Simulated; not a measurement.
Computed results, one entry a study.

**Lattice dynamics of LiZrAgN2 (built on the sites of a database entry of Li2ZrN2)**

The structure is trigonal, space group P3m1 (No. 156). Conventional cell: a = 3.303 Å, b = 3.303 Å, c = 6.218 Å, α = 90.00°, β = 90.00°, γ = 120.00°. Nearest to Li lie 3 N at 2.03 Å. Ag has 4 N at 2.35 to 2.46 Å nearest. Zr has 6 N at 2.16 to 2.31 Å nearest. Nearest to N lie 3 Zr at 2.16 Å and 3 Ag at 2.46 Å. Nearest to N lie 3 Li at 2.03 Å and 3 Zr at 2.31 Å and 1 Ag at 2.35 Å. Farther neighbours and most contacts between anions are not listed.

```xyz
5
Lattice="3.3032 0.0000 0.0000 -1.6516 2.8606 0.0000 0.0000 0.0000 6.2178" Properties=species:S:1:pos:R:3 pbc="T T T"
Li    1.6516    0.9535    2.0593
Ag    0.0000    1.9071    3.7095
Zr    0.0000    0.0000    0.0479
N     1.6516    0.9535    5.2610
N     0.0000    1.9071    1.3578
```

| Property | Result |
| --- | --- |
| method | DFT PBE+D3(BJ), scalar-relativistic, plane waves, PAW |
| program | unnamed code |
| settings of one run | cutoff 420 eV, 9×9×4 k-mesh, 3×3×1 q-mesh, fixed occupations |
| cost | 2 runs, 15 min in all on 8 threads of Arm Neoverse V2, shared host (the runs of this entry) |
| notes | The structure was built from a prototype and need not be the compound’s stable phase. The program’s warnings: phonon interpolation lacks quadrupole term. The q mesh is too sparse to interpolate, so only the solved wavevectors are given. The program warns that the interpolation holds no quadrupole term, so branches close to Γ can be off in this crystal. In the phonons the program treats the change of the C6 weights of the dispersion term with coordination only in part. The starting cell was built on a prototype and not taken from a measurement, so the phase need not exist. With the macroscopic field of the longitudinal modes the top of the zone-centre spectrum lies at 609 cm⁻¹, against 595 cm⁻¹ without it. Averaged over orientations, the strongest Raman line at 532 nm and 300 K is at 416 cm⁻¹, among the modes without the field; their longitudinal partners can be Raman active too. The tensors are the static, non-resonant ones, while 532 nm light (2.33 eV) lies above the computed gap. With the field response the log warns that the k mesh is coarse for the force constants too, so the frequencies may not be converged. These are harmonic frequencies at zero temperature: anharmonic shifts, linewidths and thermal expansion are left out. |
| space group (within 0.01 Å) | P3m1 |
| volume per atom | 11.8 Å³ |
| gap on the k-mesh | 0.746 eV |
| highest optical mode at the zone centre (no LO-TO term) | 595 cm⁻¹ |
| top of the zone-centre spectrum with the field | 609 cm⁻¹ |
| lowest optical zone-centre mode | 68.5 cm⁻¹ |
| mean high-frequency dielectric constant | 10.3 |
| mean static dielectric constant | 28.3 |
| largest Born charge (third of the trace) | 5.23 e |
| lowest mode on the q mesh (acoustic modes at Γ apart) | 43.9 cm⁻¹ |
| imaginary modes on the 3×3×1 q mesh | none |

The structure is a minimum as far as tested: no mode is imaginary at the 3 irreducible wavevectors of the 3×3×1 mesh, and the softest away from the acoustic zeros lies at 44 cm⁻¹. Without the field, the optical modes at Γ span 68 to 595 cm⁻¹.

[Logs are printed without paths, hosts, clocks, repeated set-up lines and the standing remarks that a program may print on its own settings, such as how far it seeks lower states.]

[Hosts, paths, dates, database ids (printed as entryN), source tags and the programs' standing remarks are cut or masked in the printed files.]
